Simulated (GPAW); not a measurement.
Records of electronic-structure calculations.

**STM contrast on Y2CO2 MXene monolayer**

The cell holds 5 atoms: 2 O, 2 Y and 1 C. Its edges and angles: a = 3.489 Å, b = 3.489 Å, c = 21.129 Å, α = 90.0°, β = 90.0°, γ = 120.0°. Vacuum lies along c.

```yaml
method: GPAW, PAW setups; slab in vacuum (and 1 further level or step)
program: GPAW 26.7.0
settings_of_one_run: mode pw, cutoff 500 eV, PBE, k mesh (9, 9), fermi-dirac smearing, smearing width 0.05 eV, nbands 160, dipole on, probe 5.8 Å, height 3.5 Å, vac 8 Å, STM (-2, -1, 1.5) V
cost: 3 runs, 6.5 min in all on 1 thread of Intel Xeon 6975P-C (Granite Rapids), shared host (the runs of this entry)
notes: The images are of Tersoff-Hamann type: an s-wave tip, no tip-sample forces, heights closer than in a microscope. The layer’s cell and atoms come from the relaxation; spin-orbit coupling and temperature are left out.
work_function_upper_and_lower_face: 5.806 and 5.817 eV
dipole_along_the_normal: 6.4e-4 e Å
corrugation_at_minus_2_v: 0.456 Å as printed, 0.38 Å or less without short-wave noise
corrugation_at_minus_1_v: 0.258 Å as printed, 0.17 Å or less without short-wave noise
corrugation_at_1p5_v: 0.296 Å as printed, 0.18 Å or less without short-wave noise
```

At -2 V, -1 V and 1.5 V GPAW's map carries short-wave noise, which can't be real at this height: without waves under 1.5 Å it spans 0.38 Å against 0.46 Å printed, 0.17 Å against 0.26 Å printed and 0.18 Å against 0.30 Å printed. The reading below uses the filtered value, which may still be too high. The corrugation at constant current is largest at -2 V, where the tip height varies by 0.38 Å over the cell. Negative sample bias images filled states, positive bias empty ones.

[Logs are printed without paths, hosts, clocks, repeated set-up lines and the standing remarks that a program may print on its own settings, such as how far it seeks lower states.]

[Hosts, paths, dates, database ids (printed as entryN), source tags and the programs' standing remarks are cut or masked in the printed files.]
